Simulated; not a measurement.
## Eu3MgAl8Si8 (Eu on 75 % of the Mg sites, one arrangement): unfolded bands

How much of the parent's band structure survives the second element in Eu3MgAl8Si8 (Eu on 75 % of the Mg sites, one arrangement)? Spin–orbit coupling is left out of the bands unless a step names it.

Program: an electronic-structure code. Level of theory: DFT, PBE+U, plane-wave PAW, default files, scalar-relativistic. Results are calculated unless marked as measured.

The structure was built from a prototype and need not be the compound's stable phase.

### Step 1. Starting point

The structure is monoclinic, space group C2/m (No. 12). Conventional cell: a = 14.228 Å, b = 8.313 Å, c = 10.121 Å, α = 90.00°, β = 134.66°, γ = 90.00°. Nearest to Si lie 4 Al at 2.55 to 2.78 Å and 1 Mg at 2.96 Å and 2 Eu at 2.96 Å. Si has 4 Al at 2.55 to 2.78 Å and 3 Eu at 2.96 Å nearest. Nearest to Si lie 4 Al at 2.55 to 2.78 Å and 2 Eu at 2.96 Å and 1 Mg at 2.96 Å. Nearest to Al lie 4 Si at 2.55 to 2.78 Å. Al has 4 Si at 2.55 to 2.78 Å nearest. Al has 4 Si at 2.55 to 2.78 Å nearest. It derives from MgAl2Si2. How the cell was made: substitutional alloy; site: Mg; solute: Eu; fraction 0.75; sites picked by the rule 'random', which a small cell need not show; lattice typed at the start. Farther neighbours are not listed.

### Step 2. Relaxing the atoms

Atoms near a foreign or missing neighbour move off the ideal sites, so they are relaxed first.

Input file input.yaml:

```yaml
crystal:
  lattice:
    - [-4.1565941409, 0.0, 7.11411575]
    - [-4.1565941409, 0.0, -7.11411575]
    - [4.1565941409, -7.1994322385, 0.0]
  atoms:
    - { symbol: Si, position: [0.5448341667, 0.7884991667, 0.3333333334] }
    - { symbol: Si, position: [0.5448341667, 0.7884991667, 0.8333333334] }
    - { symbol: Si, position: [0.0448341667, 0.2884991667, 0.3333333334] }
    - { symbol: Si, position: [0.0448341667, 0.2884991667, 0.8333333334] }
    - { symbol: Si, position: [0.4551658334, 0.2115008334, 0.1666666667] }
    - { symbol: Si, position: [0.4551658334, 0.2115008334, 0.6666666666] }
    - { symbol: Si, position: [0.9551658334, 0.7115008334, 0.1666666667] }
    - { symbol: Si, position: [0.9551658334, 0.7115008334, 0.6666666666] }
    - { symbol: Al, position: [0.3493156666, 0.9840176667, 0.3333333334] }
    - { symbol: Al, position: [0.3493156666, 0.9840176667, 0.8333333334] }
    - { symbol: Al, position: [0.8493156667, 0.4840176666, 0.3333333334] }
    - { symbol: Al, position: [0.8493156667, 0.4840176666, 0.8333333334] }
    - { symbol: Al, position: [0.6506843334, 0.0159823334, 0.1666666667] }
    - { symbol: Al, position: [0.6506843334, 0.0159823334, 0.6666666666] }
    - { symbol: Al, position: [0.1506843334, 0.5159823334, 0.1666666667] }
    - { symbol: Al, position: [0.1506843334, 0.5159823334, 0.6666666666] }
    - { symbol: Eu, position: [0.5, 0.5, 0.5], spin: 7.0 }
    - { symbol: Eu, position: [0.5, 0.5, 0.0], spin: 7.0 }
    - { symbol: Mg, position: [0.0, 0.0, 0.5] }
    - { symbol: Eu, position: [0.0, 0.0, 0.0], spin: 7.0 }
magnetization:
  spin_polarized: true
kpoints:
  mp_grid: { grid: [6, 6, 6] }
scf:
  occupations: { method: fermi_dirac, width: 0.05 }
  n_extra_bands: 22
hamiltonian:
  xc: pbe
  pseudopotentials: { kind: paw }
  hubbard: [{ species: Eu, l: f, u_eff: 6 }]
output:
  forces: true
relax:
  f_tol: 0.04
  max_steps: 40
```

Launch:

```console
$ dft run input.yaml --threads 4 --pin off --max-ram 12288MiB --backend cpu --events-out ev --progress --plain --runs-dir out
```

Numbers of over 12 decimals in the logs are rounded to 6 here.

Output:

```text
Warning: the band count 81 (scf.n_extra_bands) hosts the net moment |M| = 21.0000 μB (N_el = 117) but caps the reachable moment at 2·n_bands − N_el = 45.0000 μB, below the 89 bands that the automatic rule leaves for it — a moment growing past the seed, or the majority channel's smearing tail, pins there with fewer empty majority states than that count leaves; raise or omit scf.n_extra_bands unless the cap is intended
Si: projections on atomic orbitals take those of the free atom [Ne] 3s2 3p2, of charge +0.00 (hamiltonian.pseudopotentials.projection_atoms); the dataset's partial waves leave at most 6.1e-8 of an orbital's norm unspanned inside its sphere
Al: projections on atomic orbitals take those of the free atom [Ne] 3s2 3p1, of charge +0.00 (hamiltonian.pseudopotentials.projection_atoms); the dataset's partial waves leave at most 3.3e-8 of an orbital's norm unspanned inside its sphere
Eu: projections on atomic orbitals take those of the free atom [Kr 4d10] 4f7 5s2 5p6 5d0 6s2, of charge +0.00 (hamiltonian.pseudopotentials.projection_atoms); the dataset's partial waves leave at most 1.0e-3 of an orbital's norm unspanned inside its sphere
Mg: projections on atomic orbitals take those of the free atom [He] 2s2 2p6 3s2, of charge +0.00 (hamiltonian.pseudopotentials.projection_atoms); the dataset's partial waves leave at most 2.0e-8 of an orbital's norm unspanned inside its sphere
scf.n_extra_bands = 22 over 59 filled bands (N_el = 117.0): the run solves 81 bands
Engine: dft, x86_64-unknown-linux-gnu
Pseudopotentials: kind: paw
Pseudopotential: Si, paw, valence charge 4, recommended cutoff 420 eV (normal), Si.paw
Pseudopotential: Al, paw, valence charge 3, recommended cutoff 420 eV (normal), Al.paw
Pseudopotential: Eu, paw, valence charge 17, recommended cutoff 420 eV (normal), Eu.paw
Pseudopotential: Mg, paw, valence charge 10, recommended cutoff 420 eV (normal), Mg.paw
Functional definition: PBE
  parameter kappa = 0.804
  parameter beta = 0.066725
  exchange = pbe_x(kappa = kappa, mu = beta*pi^2/3)
  correlation = pbe_c(beta = beta)
Crystal: 20 atoms, lattice volume = 425.782 Å³
Basis set: ecut = 420 eV, 8271 PW (Γ), exchange–correlation on 120×120×120 points (8 copies of the dense FFT grid, shifted against one another)
Bands: 81, of which v1, the nominal top of the filled ones, is band 59 counted from 1 (58 counted from 0)
Symmetry: 4 space group operations
Space group: C2/m (ITA 12), of the structure as read, at distance tolerance 7.5e-5 Å
Magnetic group: BNS 12.58 (UNI 65), of the structure as read, at distance tolerance 7.5e-5 Å
k-points: 68 of 216
Non-local potential: Si, projectors of the file, l = 0: 2, l = 1: 2, l = 2: 2
Non-local potential: Al, projectors of the file, l = 0: 2, l = 1: 2, l = 2: 1
Non-local potential: Eu, projectors of the file, l = 0: 3, l = 1: 2, l = 2: 2, l = 3: 3
Non-local potential: Mg, projectors of the file, l = 0: 3, l = 1: 2, l = 2: 1
PAW form: soft (Blöchl's): semilocal exchange-correlation on the pseudo side does not see the compensation charge
PAW one-centre angular grid: Si, 110 points (default); XC on 64 Gauss nodes
PAW one-centre angular grid: Al, 110 points (default); XC on 64 Gauss nodes
PAW one-centre angular grid: Eu, 590 points (default); XC on 64 Gauss nodes
PAW one-centre angular grid: Mg, 110 points (default); XC on 64 Gauss nodes
Initial density: superposition of atomic densities (chi_scale 0.1, normalization cell, long waves kept (reshape's long-wave potential 0.05 eV rms))
Starting moments: Σ|m| = 21 μB on 3 of 20 sites
Initial wavefunctions: pseudopotential atomic-orbital guess
Functional: x = pbe(κ = 0.804, μ = 0.219515), c = pbe(β = 0.066725)
SCF iter   1: F=—  HF=-37608.926409 eV  |F-HF|=—  |Δ(HF+E_count)|=         —  Δρ=1.67e-1 (↑1.67e-1 ↓1.32e-1)  dr2=1.66e1  dr2_m=8.60e1  M=21.254 μB ∫|m|=22.841 μB  β_m=1.00  ethr=3.10e-3  ⟨swp⟩=10.6  Hψ=58787  notcnv=0  defer=1
preconditioner: auto → Kerker (q_TF=auto, 2.200 Å⁻¹)  [metal: Δε(μ)=0.001 eV  Ē_g=6.921 eV  σ=0.050 eV  W_gap=0.00  n_scr=70 (ndim 8)  ℏωp=16.6 eV  f_vac=0.000  D(μ)=2.24/eV (n_scr^D=4)]
spin=Collinear: Kerker preconditioning applied to the charge; magnetization (m = ρ↑ − ρ↓) channel mixes plain (no charge-response kernel on spin).
SCF iter   2: F=—  HF=-37588.711446 eV  |F-HF|=—  |Δ(HF+E_count)|=    2.02e1  Δρ=2.80e-2 (↑2.80e-2 ↓1.74e-2)  dr2=7.15e0  dr2_m=1.31e0  M=21.047 μB ∫|m|=22.195 μB  β_m=1.00  ethr=3.10e-3  ⟨swp⟩=4.9  Hψ=30073  notcnv=0  defer=659
SCF iter   3: F=—  HF=-37595.027144 eV  |F-HF|=—  |Δ(HF+E_count)|=    6.32e0  Δρ=6.99e-3 (↑6.99e-3 ↓6.10e-3)  dr2=1.43e0  dr2_m=1.17e-2  M=21.006 μB ∫|m|=21.882 μB  β_m=1.00  ethr=3.10e-3  ⟨swp⟩=5.1  Hψ=23505  notcnv=0  defer=669
SCF iter   4: F=—  HF=-37603.793902 eV  |F-HF|=—  |Δ(HF+E_count)|=    8.77e0  Δρ=2.86e-3 (↑2.15e-3 ↓2.86e-3)  dr2=1.17e-1  dr2_m=8.79e-3  M=21.018 μB ∫|m|=21.808 μB  β_m=0.30  ethr=1.22e-3  ⟨swp⟩=5.0  Hψ=24965  notcnv=0  defer=670
SCF iter   5: F=—  HF=-37608.751253 eV  |F-HF|=—  |Δ(HF+E_count)|=    4.96e0  Δρ=3.56e-3 (↑2.20e-3 ↓3.56e-3)  dr2=6.54e-2  dr2_m=2.42e-2  M=21.011 μB ∫|m|=21.767 μB  β_m=0.30  ethr=1.00e-4  ⟨swp⟩=3.8  Hψ=22798  notcnv=0  defer=659
SCF iter   6: F=—  HF=-37610.913374 eV  |F-HF|=—  |Δ(HF+E_count)|=    2.16e0  Δρ=5.88e-3 (↑5.88e-3 ↓2.50e-3)  dr2=5.71e-2  dr2_m=6.60e-2  M=20.982 μB ∫|m|=21.695 μB  β_m=0.30  ethr=5.59e-5  ⟨swp⟩=4.8  Hψ=24372  notcnv=0  defer=652
SCF iter   7: F=—  HF=-37611.977089 eV  |F-HF|=—  |Δ(HF+E_count)|=    1.06e0  Δρ=2.62e-3 (↑1.91e-3 ↓2.62e-3)  dr2=5.93e-3  dr2_m=1.91e-2  M=21.000 μB ∫|m|=21.724 μB  β_m=1.00  ethr=4.88e-5  ⟨swp⟩=2.7  Hψ=21725  notcnv=0  defer=640
SCF iter   8: F=—  HF=-37612.534993 eV  |F-HF|=—  |Δ(HF+E_count)|=   5.58e-1  Δρ=6.84e-4 (↑6.60e-4 ↓6.84e-4)  dr2=5.97e-4  dr2_m=1.65e-3  M=21.002 μB ∫|m|=21.713 μB  β_m=0.30  ethr=5.07e-6  ⟨swp⟩=2.2  Hψ=20724  notcnv=0  defer=637
SCF iter   9: F=—  HF=-37612.743121 eV  |F-HF|=—  |Δ(HF+E_count)|=   2.08e-1  Δρ=7.37e-4 (↑4.51e-4 ↓7.37e-4)  dr2=1.41e-3  dr2_m=1.12e-3  M=21.005 μB ∫|m|=21.715 μB  β_m=1.00  ethr=5.10e-7  ⟨swp⟩=2.6  Hψ=18969  notcnv=0  defer=635
SCF iter  10: F=—  HF=-37612.846948 eV  |F-HF|=—  |Δ(HF+E_count)|=   1.04e-1  Δρ=5.05e-4 (↑5.05e-4 ↓1.90e-4)  dr2=3.26e-4  dr2_m=4.66e-4  M=21.003 μB ∫|m|=21.709 μB  β_m=0.30  ethr=5.10e-7  ⟨swp⟩=2.2  Hψ=19576  notcnv=0  defer=635
Mixer restart at iter 10: flushing history
[...]
SCF iter   9: F=—  HF=-37613.640547 eV  |F-HF|=—  |Δ(HF+E_count)|=   2.10e-1  Δρ=7.26e-4 (↑4.63e-4 ↓7.26e-4)  dr2=1.01e-3  dr2_m=1.18e-3  M=21.021 μB ∫|m|=21.700 μB  β_m=1.00  ethr=3.20e-7  ⟨swp⟩=2.9  Hψ=23222  notcnv=0  defer=678
SCF iter  10: F=—  HF=-37613.746365 eV  |F-HF|=—  |Δ(HF+E_count)|=   1.06e-1  Δρ=5.00e-4 (↑5.00e-4 ↓1.92e-4)  dr2=3.12e-4  dr2_m=4.60e-4  M=21.020 μB ∫|m|=21.695 μB  β_m=0.30  ethr=3.20e-7  ⟨swp⟩=3.3  Hψ=23199  notcnv=0  defer=678
Mixer restart at iter 10: flushing history
spin-set hold released at iteration 10 (settled: charge residual and site-moment steps within their bounds): the magnetisation degrees of freedom join the quasi-Newton model from the next iteration; the mixer history was flushed
SCF iter  11: F=—  HF=-37613.793657 eV  |F-HF|=—  |Δ(HF+E_count)|=   4.73e-2  Δρ=2.59e-4 (↑1.99e-4 ↓2.59e-4)  dr2=5.35e-5  dr2_m=2.03e-4  M=21.021 μB ∫|m|=21.697 μB  β_m=0.65  ethr=2.67e-7  ⟨swp⟩=2.0  Hψ=17752  notcnv=0  defer=678
SCF iter  12: F=—  HF=-37613.843319 eV  |F-HF|=—  |Δ(HF+E_count)|=   4.97e-2  Δρ=1.08e-3 (↑1.08e-3 ↓1.06e-4)  dr2=3.41e-3  dr2_m=1.34e-3  M=21.017 μB ∫|m|=21.685 μB  β_m=0.50  ethr=4.57e-8  ⟨swp⟩=3.8  Hψ=31278  notcnv=0  defer=678
SCF iter  13: F=—  HF=-37613.841762 eV  |F-HF|=—  |Δ(HF+E_count)|=   1.56e-3  Δρ=1.97e-4 (↑1.97e-4 ↓1.25e-4)  dr2=1.72e-5  dr2_m=1.01e-4  M=21.021 μB ∫|m|=21.693 μB  β_m=0.75  ethr=4.57e-8  ⟨swp⟩=3.5  Hψ=26281  notcnv=0  defer=678
SCF iter  14: F=—  HF=-37613.841815 eV  |F-HF|=—  |Δ(HF+E_count)|=   5.37e-5  Δρ=6.26e-5 (↑6.26e-5 ↓2.66e-5)  dr2=5.26e-6  dr2_m=7.60e-6  M=21.021 μB ∫|m|=21.693 μB  β_m=0.87  ethr=1.47e-8  ⟨swp⟩=2.1  Hψ=17158  notcnv=0  defer=676
SCF iter  15: F=—  HF=-37613.841816 eV  |F-HF|=—  |Δ(HF+E_count)|=   1.22e-6  Δρ=1.36e-5 (↑1.36e-5 ↓1.96e-6)  dr2=8.48e-7  dr2_m=1.70e-7  M=21.021 μB ∫|m|=21.694 μB  β_m=0.65  ethr=4.50e-9  ⟨swp⟩=2.0  Hψ=15681  notcnv=0  defer=676
SCF iter  16: F=—  HF=-37613.841816 eV  |F-HF|=—  |Δ(HF+E_count)|=   3.26e-7  Δρ=2.03e-6 (↑2.03e-6 ↓1.81e-6)  dr2=1.20e-7  dr2_m=5.41e-9  M=21.021 μB ∫|m|=21.694 μB  β_m=0.82  ethr=7.24e-10  ⟨swp⟩=2.0  Hψ=17321  notcnv=0  defer=676
SCF iter  17: F=-37613.841816 eV  HF=-37613.841816 eV  |F-HF|=1.01e-8  |Δ(HF+E_count)|=   3.28e-8  Δρ=7.95e-7 (↑7.05e-7 ↓7.95e-7)  dr2=3.36e-8  dr2_m=1.69e-10  M=21.021 μB ∫|m|=21.694 μB  ethr=8.55e-11  ⟨swp⟩=2.9  Hψ=22385  notcnv=0
SCF 1 converged in 17 iterations: F = -37613.841816 eV  dr2 = 3.36e-8
WARN: a single-point calculation of the run's input, under the relaxation's own `scf.mixing.negative_modes` where the relaxation goes by `scf.lower_state_search: light` itself or types `scf.max_iter`, was made at the relaxed geometry, from the atoms, in 17 SCF iterations in all. It converged -0.0 meV from the relaxation's final energy, with moments (-0.02, -0.03, -0.02, -0.01, -0.03, -0.02, -0.01, -0.02, -0.01, -0.01 [...]
SCF converged after 7 iterations
Magnetization: 21.0213 μB (69.0107 up, 47.9893 down)
Absolute magnetization: 21.6951 μB (∫|ρ↑−ρ↓|, with the PAW one-centre terms)
Spin contamination: 0.1255 ħ² per cell (⟨S²⟩ above its minimum at these occupations)
Per-site moments (μB) at R_I (Å): [(-0.017891, 1.030168), (-0.025592, 1.035702), (-0.017891, 1.030168), (-0.014044, 1.030483), (-0.025592, 1.035702), (-0.017891, 1.030168), (-0.014044, 1.030483), (-0.017891, 1.030168), (-0.00603547, 1.030483), (-0.00735867, 1.030168), (-0.00603547, 1.030483), (-0.00370027, 1.050245), (-0.00735867, 1.030168), (-0.00603547, 1.030483), (-0.00370027, 1.050245), (-0.00603547, 1.030483), (6.859702, 1.258452), (6.866586, 1.260510), (-0.00782934, 1.227019), (6.866586, 1.260510)]
Free energy (F): -37613.841816 eV
Harris-Foulkes:  -37613.841816 eV  (|F-HF|=2.63e-8)
Internal energy: -37613.819220 eV  (E = F + TS)
E sigma→0 (E₀):  -37613.830518 eV
Entropy (-TS):   -0.022596 eV (-1.130 meV/atom)
Fermi energy:    7.628717 eV
--- Per-component energies (eV) ---
  E_band       = -385.757068
  E_kinetic    = 1633.272441
  E_local      = -9977.865412  (includes V_loc(G=0)·N_el)
  E_nonlocal   = 1817.615416
  E_hartree    = 4103.176455
  E_xc         = -1318.800416
  E_vxc        = -1250.173326  (∫ρ·V_xc dr)
  E_hubbard    = 0.563176  (on-site DFT+U / exact-exchange correction)
  E_vhub       = -61.523406  (the Hubbard potential's part of the band-sum identity)
  E_paw        = -27304.067840  (= ΣΔE_a)
  E_vpaw       = -753.426799  (= ΣTr[D̂ρ^β])
  E_aug_tail   = 0.000034  (compensation charges beyond the density's cutoff)
  E_ewald      = -6567.713072
  E_smearing   = -0.022596  (= −TS)
  E_closure    = 0.000000  (closes the sum)
  Σ components = -37613.841816   (vs F -37613.841816, Δ=0.00e0)
--- Forces (eV/Å), atoms counted from 1 ---
  atom   1  Si     0.00193536     0.00270813    -0.00212911
  atom   2  Si     0.00000000    -0.00401962     0.00557905
  atom   3  Si    -0.00193536     0.00270813    -0.00212911
  atom   4  Si     0.00000000    -0.00786032     0.00192038
  atom   5  Si     0.00000000     0.00401962    -0.00557905
  atom   6  Si    -0.00193536    -0.00270813     0.00212911
  atom   7  Si     0.00000000     0.00786032    -0.00192038
  atom   8  Si     0.00193536    -0.00270813     0.00212911
  atom   9  Al    -0.00265465    -0.01029881     0.00823167
  atom  10  Al     0.00000000     0.00954964    -0.00034124
  atom  11  Al     0.00265465    -0.01029881     0.00823167
  atom  12  Al     0.00000000     0.01957591    -0.00073027
  atom  13  Al     0.00000000    -0.00954964     0.00034124
  atom  14  Al     0.00265465     0.01029881    -0.00823167
  atom  15  Al     0.00000000    -0.01957591     0.00073027
  atom  16  Al    -0.00265465     0.01029881    -0.00823167
  atom  17  Eu     0.00000000     0.00000000     0.00000000
  atom  18  Eu     0.00000000     0.00000000     0.00000000
  atom  19  Mg     0.00000000     0.00000000     0.00000000
  atom  20  Eu     0.00000000     0.00000000     0.00000000
  max |Σ_I F_I| component: 3.47e-18 eV/Å
--- Band table (eV; the first three rows and the last of 136) ---
  k-point 0 ↑: bands = [... 55 lower, 5.8237, 5.8329, 5.8751, 5.9890, 6.2369, 6.2927, 6.4451, 6.7541, ... 18 higher]
  k-point 1 ↑: bands = [... 55 lower, 5.8232, 5.8426, 5.8476, 5.9843, 6.0150, 6.2158, 6.4507, 6.4572, ... 18 higher]
  k-point 2 ↑: bands = [... 55 lower, 5.8170, 5.8542, 5.8813, 5.9747, 6.0268, 6.0458, 6.1573, 6.4275, ... 18 higher]
  k-point 67 ↓: bands = [... 55 lower, 10.1258, 10.1490, 10.2380, 10.4868, 10.5107, 10.6393, 10.7718, 10.9514, ... 18 higher]
--- Relaxed structure (4 steps of the walk, 4 accepted, 0 SCFs on fresh bases) ---
  F+E_penalty+E_count = -37613.84181615 eV   max|allowed force component| = 1.958e-2 eV/Å
  atoms:
    - { symbol: Si, position: [0.546205, 0.805433, 0.338350] }
    - { symbol: Si, position: [0.532864, 0.800242, 0.833107] }
    - { symbol: Si, position: [0.032917, 0.292146, 0.338350] }
    - { symbol: Si, position: [0.026961, 0.299699, 0.826660] }
    - { symbol: Si, position: [0.467136, 0.199758, 0.166893] }
    - { symbol: Si, position: [0.453795, 0.194567, 0.661650] }
    - { symbol: Si, position: [0.973039, 0.700301, 0.173340] }
    - { symbol: Si, position: [0.967083, 0.707854, 0.661650] }
    - { symbol: Al, position: [0.356122, 0.980854, 0.334104] }
    - { symbol: Al, position: [0.351507, 0.981660, 0.833167] }
    - { symbol: Al, position: [0.853250, 0.477982, 0.334104] }
    - { symbol: Al, position: [0.845254, 0.485141, 0.830395] }
    - { symbol: Al, position: [0.648493, 0.018340, 0.166833] }
    - { symbol: Al, position: [0.643878, 0.019146, 0.665896] }
    - { symbol: Al, position: [0.154746, 0.514859, 0.169605] }
    - { symbol: Al, position: [0.146750, 0.522018, 0.665896] }
    - { symbol: Eu, position: [0.5, 0.5, 0.500000] }
    - { symbol: Eu, position: [0.5, 0.5, -1.387929376291837e-17] }
    - { symbol: Mg, position: [-2.9985143666888734e-17, -2.552600756436909e-17, 0.500000] }
    - { symbol: Eu, position: [-3.972178869655113e-18, 4.8695723286453315e-19, -1.387929376291837e-17] }
```

Run time: 3.6 min. Hardware: 4 threads of AMD EPYC 9R45, shared host; peak memory 4.9 GiB.

Step by step:

```tsv
step	energy less that of the first step (eV)	largest force component (eV/Å)
1	0.0000	1.3083
2	-0.8629	0.2535
3	-0.8986	0.0499
4	-0.9007	0.0196
4	-0.9007	0.0196
```

Forces are held to the 4 operations that the run works with; a distortion that breaks them can't arise in this run.

The atoms that moved most (Å):

```tsv
atom	dx	dy	dz	length
Si4	0.000	0.048	-0.207	0.212
Si7	0.000	-0.048	0.207	0.212
Si2	0.000	0.002	-0.169	0.169
Si5	0.000	-0.002	0.169	0.169
Si6	0.055	0.036	0.111	0.129
Si3	0.055	-0.036	-0.111	0.129
Si1	-0.055	-0.036	-0.111	0.129
Si8	-0.055	0.036	0.111	0.129
```

This step gave:

- free energy: -37613.8418 eV
- energy at zero smearing: -37613.8305 eV
- smearing term TS: 0.02260 eV
- Fermi energy: 7.629 eV
- magnetization: 21.02 μB
- absolute magnetization: 21.70 μB
- symmetry operations: 4

The relaxation ends 45 meV an atom lower, with a largest force component of 0.020 eV/Å.

(Part 1 of 3 ends here.)

[Logs are printed without paths, hosts, clocks, repeated set-up lines and the standing remarks that a program may print on its own settings, such as how far it seeks lower states.]

[Hosts, paths, dates, database ids (printed as entryN), source tags and the programs' standing remarks are cut or masked in the printed files.]

[Maps of the electrostatic potential energy from the program leave out the sawtooth potential of an applied field or a dipole correction, so their vacuum need not be flat; work functions include it.]
